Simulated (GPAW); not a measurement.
# Ti K-edge XANES of rock-salt (TiN)₁₋ₓ(TiC)ₓ at x = 0.25

What does the Ti K edge look like in rock-salt (TiN)₁₋ₓ(TiC)ₓ at x = 0.25?

Method: X-ray absorption from dipole matrix elements to empty bands, plane-wave PAW LDA, in GPAW 26.7.0.

### Step 1. Set-up

The cell holds 16 atoms: 8 Ti, 6 N and 2 C. Cell: a = 6.027 Å, b = 6.027 Å, c = 6.027 Å, α = 60.0°, β = 60.0°, γ = 60.0°. 16-atom rock-salt cell, 2 of 8 N sites taken by C at random, lattice constants typed for the ends and interpolated (Vegard).

### Step 2. Relaxation

The cell was built by hand, so its atoms are relaxed first: near-edge features follow bond lengths closely.

relax.py reads:

```python
import numpy as np
from ase import Atoms
from ase.parallel import parprint, paropen
from gpaw import GPAW, PW, FermiDirac, Mixer, MixerDif, setup_paths
from ase.optimize import BFGS

atoms = Atoms('TiNTiNTiCTiCTiNTiNTiNTiN',
    cell=[[0, 4.262, 4.262],
     [4.262, 0, 4.262],
     [4.262, 4.262, 0]],
    scaled_positions=[[0.996871, 0.999583, 0.997728],
     [0.750459, 0.247574, 0.248333],
     [0.003068, 0.001068, 0.498558],
     [0.748749, 0.2507, 0.749498],
     [0.000438, 0.49705, 0.999487],
     [0.745821, 0.750948, 0.251374],
     [0.003221, 0.498492, 0.502046],
     [0.747869, 0.749417, 0.751097],
     [0.501282, 0.001402, 0.000949],
     [0.250156, 0.250834, 0.250668],
     [0.498646, 0.000789, 0.500817],
     [0.250644, 0.254036, 0.747913],
     [0.501322, 0.499603, 0.002289],
     [0.249655, 0.751225, 0.249602],
     [0.502256, 0.500533, 0.499548],
     [0.24905, 0.75376, 0.751906]],
    pbc=True)
atoms.calc = GPAW(legacy_gpaw=True, mode=PW(500, force_complex_dtype=True), xc='LDA', setups={},
    kpts={'size': (5, 5, 5), 'gamma': True}, occupations=FermiDirac(0.08),
    charge=0, mixer=Mixer(0.1, 5, 50), maxiter=150,
    convergence={'density': 0.0001, 'eigenstates': 1e-6}, txt='relax.txt')
steps = []
opt = BFGS(atoms, logfile='-')
opt.attach(lambda: steps.append([atoms.get_potential_energy(), float(np.linalg.norm(atoms.get_forces(), axis=1).max())]))
done = opt.run(fmax=0.05, steps=30)
out = dict(done=bool(done), steps=steps, frac=atoms.get_scaled_positions().tolist())
import json
with paropen('out.json', 'w') as f:
    json.dump(out, f)
```

Run with:

```
> OMP_NUM_THREADS=1 mpirun -n 4 gpaw python relax.py
```

Numbers of over 12 decimals in the logs are rounded to 6 here.

What it wrote:

```text
Input parameters:
  convergence: {density: 0.0001,
                eigenstates: 1e-06}
  kpts: {gamma: True,
         size: (5, 5, 5)}
  maxiter: 150
  mixer: {backend: pulay,
          beta: 0.1,
          method: separate,
          nmaxold: 5,
          weight: 50}
  mode: {ecut: 500.0,
         force_complex_dtype: True,
         name: pw}
  occupations: {fixmagmom: False,
                name: fermi-dirac,
[...]
Fermi level: 11.48941

No gap
No difference between direct/indirect transitions

Forces in eV/Ang:
[...]
14 Ti   -0.02227   -0.02141   -0.01419
 15 N     0.03054    0.00303    0.02033
Step     Time          Energy          fmax
BFGS:    0 02:25:48     -158.918726        0.646309
BFGS:    1 02:27:12     -158.944980        0.441244
BFGS:    2 02:28:54     -158.974123        0.121996
BFGS:    3 02:29:50     -158.974939        0.094817
BFGS:    4 02:30:56     -158.976373        0.036814
[key lines of the parts left out:]
Converged after 7 iterations.
Dipole moment: (0.548509, 0.759283, 1.407160) |e|*Ang
Free energy:   -158.976373
```

Run time: 9.7 min. Hardware: 4 MPI ranks of Arm Neoverse V1, shared host; peak memory 0.47 GiB; 39 min of CPU time.

In 4 steps the energy fell by 57 meV (energies extrapolated to zero smearing) and the largest force to 0.037 eV/Å. Atom 3 (Ti; the text counts from 1, the script from 0) is among those that moved most, by 0.03 Å.

### Step 3. Ground state of the crystal

A plain self-consistent run shows whether there is a gap, which decides the set-up of the core-hole run.

scf.py reads:

```python
import numpy as np
from ase import Atoms
from ase.parallel import parprint, paropen
from gpaw import GPAW, PW, FermiDirac, Mixer, MixerDif, setup_paths
from gpaw.test import gen
setup_paths.insert(0, '.')
gen('Ti', name='nch1s', xcname='LDA', corehole=(1, 0, 0), write_xml=True)
from gpaw.mpi import world
world.barrier()

atoms = Atoms('TiNTiNTiCTiCTiNTiNTiNTiN',
    cell=[[0, 4.262, 4.262],
     [4.262, 0, 4.262],
     [4.262, 4.262, 0]],
    scaled_positions=[[0.9976758, 0.9984513, 0.0017263],
     [0.749943, 0.2505085, 0.2502292],
     [0.9982159, 0.9983197, 0.5016885],
     [0.7500215, 0.2504954, 0.7500958],
     [0.9982949, 0.501988, 0.0000648],
     [0.7501118, 0.750443, 0.2500327],
     [0.9983575, 0.5022864, 0.4999317],
     [0.7500835, 0.7505603, 0.7501282],
     [0.5013113, 0.9987105, 0.000119],
     [0.2499848, 0.2504225, 0.2501636],
     [0.5017649, 0.9989713, 0.5002321],
     [0.2498994, 0.2502502, 0.75021],
     [0.5015514, 0.5025357, 0.9985384],
     [0.2499304, 0.7505062, 0.2500546],
     [0.5021922, 0.5024951, 0.4985846],
     [0.2500076, 0.7501226, 0.7500399]],
    pbc=True)
atoms.calc = calc = GPAW(legacy_gpaw=True, mode=PW(500, force_complex_dtype=True), xc='LDA', setups={4: 'nch1s'},
    kpts={'size': (5, 5, 5), 'gamma': True}, occupations=FermiDirac(0.05),
    charge=0, mixer=Mixer(0.1, 5, 50), maxiter=150,
    convergence={'density': 0.0001, 'eigenstates': 1e-6}, txt='scf.txt')
energy = atoms.get_potential_energy() + calc.get_reference_energy()
ef = calc.get_fermi_level()
out = dict(energy=energy, fermi=ef, forces=atoms.get_forces().tolist())
parprint(f'all-electron energy {energy:.4f} eV, Fermi level {ef:.4f} eV')
ev = np.array([[calc.get_eigenvalues(k, s) for k in range(len(calc.get_ibz_k_points()))] for s in range(calc.get_number_of_spins())])
out['homo'], out['lumo'], out['counts'] = ev[ev < ef].max(), ev[ev > ef].min(), sorted(set((ev < ef).sum((0, 2)).tolist()))
out['filled'] = (ev[:, 0] < ef).sum(1).tolist()
import json
with paropen('out.json', 'w') as f:
    json.dump(out, f)
```

Run with:

```
> OMP_NUM_THREADS=1 mpirun -n 4 gpaw python scf.py
```

What it wrote:

```text
Input parameters:
  convergence: {density: 0.0001,
                eigenstates: 1e-06}
  kpts: {gamma: True,
         size: (5, 5, 5)}
  maxiter: 150
  mixer: {backend: pulay,
          beta: 0.1,
          method: separate,
          nmaxold: 5,
          weight: 50}
  mode: {ecut: 500.0,
         force_complex_dtype: True,
         name: pw}
  occupations: {fixmagmom: False,
                name: fermi-dirac,
                width: 0.05}
  setups: {4: nch1s}

Initialize ...

[... PAW data sets ...]

Reference energy: -196254.444205  # eV

Spin-paired calculation

[... convergence settings ...]
Symmetries present (total): 1
  [... symmetry matrices ...]

125 k-points: 5 x 5 x 5 Monkhorst-Pack grid
63 k-points in the irreducible part of the Brillouin zone
       k-points in crystal coordinates                weights
   0:     0.00000000    0.00000000    0.00000000          1/125
   1:     0.00000000    0.00000000    0.20000000          2/125
   2:     0.00000000    0.00000000    0.40000000          2/125
   3:     0.00000000    0.20000000   -0.40000000          2/125
   4:     0.00000000    0.20000000   -0.20000000          2/125
   5:     0.00000000    0.20000000    0.00000000          2/125
   6:     0.00000000    0.20000000    0.20000000          2/125
   7:     0.00000000    0.20000000    0.40000000          2/125
   8:     0.00000000    0.40000000   -0.40000000          2/125
   9:     0.00000000    0.40000000   -0.20000000          2/125
          ...
  62:     0.40000000    0.40000000    0.40000000          2/125

Wave functions: Plane wave expansion
  Cutoff energy: 500.000 eV
  Number of coefficients (min, max): 3839, 3956
  Pulay-stress correction: 0.000000 eV/Ang^3 (de/decut=0.000000)
  Using FFTW library
  Wavefunction extrapolation:
    Improved wavefunction reuse through dual PAW basis

Occupation numbers: Fermi-Dirac:
  width: 0.0500  # eV

Eigensolver
   Davidson(niter=2)

Densities:
  Coarse grid: 32*32*32 grid
  Fine grid: 64*64*64 grid
  Total Charge: 0.000000

Density mixing:
  Method: separate
  Backend: pulay
  Linear mixing parameter: 0.1
  old densities: 5
  Width of damping distribution: 1.1
  Damping of long wavelength oscillations: 50

[... Hamiltonian set-up ...]
Number of atoms: 16
Number of atomic orbitals: 136
Number of bands in calculation: 85
Number of valence electrons: 134
Bands to converge: occupied

... initialized

Initializing position-dependent things.

Density initialized from atomic densities
Creating initial wave functions:
  85 bands from LCAO basis set

                    Ti
             Ti
               Ti   C

        Ti   C     Ti
            Ti N    Ti
        N     Ti   N

            N
             N
       N

Atomic positions and initial magnetic moments

Positions:
   0 Ti     4.262757    4.259452    8.507494    ( 0.0000,  0.0000,  0.0000)
   1 N      2.134144    4.262734    4.263924    ( 0.0000,  0.0000,  0.0000)
   2 Ti     6.393035    6.392593    8.509235    ( 0.0000,  0.0000,  0.0000)
   3 N      4.264520    6.393500    4.264203    ( 0.0000,  0.0000,  0.0000)
   4 Ti     2.139749    4.255009    6.394206    ( 0.0000,  0.0000,  0.0000)
   5 C      4.264027    4.262616    6.395365    ( 0.0000,  0.0000,  0.0000)
   6 Ti     4.271454    6.385709    6.395744    ( 0.0000,  0.0000,  0.0000)
[...]
13 N      4.264390    2.130936    4.263861    ( 0.0000,  0.0000,  0.0000)
  14 Ti     4.266602    4.265311    4.281977    ( 0.0000,  0.0000,  0.0000)
  15 N      6.393693    4.262202    4.262555    ( 0.0000,  0.0000,  0.0000)

Unit cell:
           periodic     x           y           z      points  spacing
  1. axis:    yes    0.000000    4.262000    4.262000    32     0.1538
  2. axis:    yes    4.262000    0.000000    4.262000    32     0.1538
  3. axis:    yes    4.262000    4.262000    0.000000    32     0.1538

  Lengths:   6.027378   6.027378   6.027378
  Angles:   60.000000  60.000000  60.000000

Effective grid spacing dv^(1/3) = 0.1678

iter:   1  -176.265253
iter:   2  -165.326132   -0.35  -0.95
iter:   3  -158.204030   +0.48  -1.08
iter:   4  -158.805327   -0.39  -1.61
iter:   5  -159.240654   -1.51  -1.60
iter:   6  -158.895141   -1.39  -1.52
iter:   7  -158.914720   -1.88  -2.39
iter:   8  -158.914485c  -2.57  -2.52
iter:   9  -158.966536c  -1.59  -2.56
iter:  10  -158.974434c  -2.17  -2.39
iter:  11  -158.918536c  -1.83  -2.32
iter:  12  -158.911145c  -3.40  -2.62
iter:  13  -158.911367c  -4.12  -3.04
iter:  14  -158.910897c  -4.48  -3.05
[...]
iter:  20  -158.910619c  -5.03  -3.90
iter:  21  -158.910547c  -5.78  -3.74
iter:  22  -158.910514c  -4.97  -3.87
iter:  23  -158.910521c  -6.17c -3.90
iter:  24  -158.910544c  -5.76  -4.01c
iter:  25  -158.910531c  -6.86c -4.10c

Converged after 25 iterations.

Dipole moment: (0.548775, 0.759841, 1.408148) |e|*Ang

Energy contributions relative to reference atoms: (reference = -196254.444205)

Kinetic:       +106.167826
Potential:     -114.263038
External:        +0.000000
XC:            -150.230155
Entropy (-ST):   -0.052237
Local:           -0.559046
SIC:             +0.000000
--------------------------
Free energy:   -158.936650
Extrapolated:  -158.910531

Showing only first 2 kpts
 Kpt  Band  Eigenvalues  Occupancy
  0    65     10.61253    2.00000
  0    66     10.70288    2.00000
  0    67     11.12366    1.99822
  0    68     11.12400    1.99820

  1    65     10.11458    2.00000
  1    66     10.12506    2.00000
  1    67     11.39827    1.64378
  1    68     11.40086    1.62837

Fermi level: 11.47473

No gap
No difference between direct/indirect transitions

Forces in eV/Ang:
  0 Ti    0.00693    0.01318    0.02044
  1 N    -0.00985   -0.00703   -0.00402
  2 Ti    0.02076    0.00901    0.01127
  3 N    -0.00076   -0.00517   -0.00807
  4 Ti   -0.01346    0.01698   -0.00482
  5 C     0.00893   -0.00911   -0.01127
  6 Ti   -0.01540    0.02931   -0.00603
[...]
13 N    -0.00089    0.00344   -0.00340
 14 Ti   -0.01945   -0.01638   -0.01892
 15 N     0.02399    0.00280    0.01769
Scalar-relativistic atomic LDA calculation for Ti (Titanium, Z=22)
Core hole in 1s state (1s occupation: 2.0)
600 radial gridpoints.
|------------------------------------------------|
|------------------------------------------------|
[... the atom generator's iteration count ...]

Energy contributions:
-------------------------
Kinetic:     +858.169401
XC:           -40.035523
Potential:  -1669.760805
-------------------------
Total:       -851.626927

state      eigenvalue         ekin         rmax
-----------------------------------------------
1s^2.0 :  -178.412898   235.142209        0.046
2s^2.0 :   -19.674824    40.676506        0.270
2p^6.0 :   -16.315972    39.591103        0.219
3s^2.0 :    -2.287902     8.427789        0.869
3p^6.0 :    -1.425558     7.161594        0.900
3d^2.0 :    -0.164024     3.704740        0.977
4s^2.0 :    -0.168799     0.875365        2.882
4p^0.0 :    -0.056429     0.465286        3.811
-----------------------------------------------
(units: Bohr and Hartree)

Generating PAW setup
Kinetic energy of the core from tauc = 793.509929
Cutoffs:
rc(s)=2.400
rc(p)=2.000
rc(d)=2.000
rc(vbar)=1.800
rc(comp)=2.300
rc(nct)=2.400

Kinetic energy of the core states: 789.184048
Charge: 0.0
Core electrons: 10.0
Valence electrons: 12.0
Pseudo-core charge: 0.000001
Shape function alpha=1.890
Pseudo-electron charge 6.382666
state    eigenvalue         norm
--------------------------------
3s(2) :    -2.287902     0.302066
4s(2) :    -0.168799     0.990650
3p(6) :    -1.425558     0.436626
4p(0) :    -0.056429     0.981035
3d(2) :    -0.164024     0.588737
*d    :     0.835976
--------------------------------

Diagonalizing with gridspacing h=0.050

state   all-electron     PAW
-------------------------------
3s:      -2.287902    -2.288205
3p:      -1.425558    -1.426242
3d:      -0.164024    -0.164519
*f:                    0.065395
-------------------------------
all-electron energy -196413.3547 eV, Fermi level 11.4747 eV
```

Elapsed: 4.5 min, on 4 MPI ranks; peak memory 0.48 GiB; 18 min of CPU time.

The mesh shows no gap, so the system is treated as a metal and the core electron is put at the Fermi level (neutral cell).

### Step 4. Cell without a hole, the energy reference

The photon energy needs a difference of total energies, so the cell and mesh of the coming hole run are first run without a hole.

Edit scf.py of step 3 so:

```diff
@@ -32,3 +32,3 @@
 atoms.calc = calc = GPAW(legacy_gpaw=True, mode=PW(500, force_complex_dtype=True), xc='LDA', setups={4: 'nch1s'},
-    kpts={'size': (5, 5, 5), 'gamma': True}, occupations=FermiDirac(0.05),
+    kpts={'size': (5, 5, 5), 'gamma': True}, occupations=FermiDirac(0.1),
     charge=0, mixer=Mixer(0.1, 5, 50), maxiter=150,
```

What it wrote:

```text
Input parameters:
  convergence: {density: 0.0001,
                eigenstates: 1e-06}
  kpts: {gamma: True,
         size: (5, 5, 5)}
  maxiter: 150
  mixer: {backend: pulay,
          beta: 0.1,
          method: separate,
          nmaxold: 5,
          weight: 50}
  mode: {ecut: 500.0,
         force_complex_dtype: True,
         name: pw}
  occupations: {fixmagmom: False,
                name: fermi-dirac,
[...]
4s(2) :    -0.168799     0.990650
3p(6) :    -1.425558     0.436626
4p(0) :    -0.056429     0.981035
3d(2) :    -0.164024     0.588737
*d    :     0.835976
--------------------------------

Diagonalizing with gridspacing h=0.050

state   all-electron     PAW
-------------------------------
3s:      -2.287902    -2.288205
3p:      -1.425558    -1.426242
3d:      -0.164024    -0.164519
*f:                    0.065395
-------------------------------
all-electron energy -196413.3591 eV, Fermi level 11.4969 eV
[key lines of the parts left out:]
Converged after 21 iterations.
Dipole moment: (0.548256, 0.759286, 1.407059) |e|*Ang
Free energy:   -159.011672
Fermi level: 11.49689
```

Run time: 3.9 min. Hardware: 4 MPI ranks; peak memory 0.47 GiB; 15 min of CPU time.

Reference energy: -196413.359 eV with the cores included.

(Part 1 of 3 ends here.)

[Banner, clock and machine lines of the logs are left out without a mark of their own.]

[Logs are printed without paths, hosts, clocks, repeated set-up lines and the standing remarks that a program may print on its own settings, such as how far it seeks lower states.]

[Hosts, paths, dates, database ids (printed as entryN), source tags and the programs' standing remarks are cut or masked in the printed files.]

[Lists of maxima count a maximum above −3 eV only where it reaches 4 % of the highest in the window and stands out from its surroundings by 2 % of it (1.5 % where it reaches 55 %); shoulders and weaker maxima are passed over, and of the rest the first, up to two pre-edge ones and the few strongest are named.]
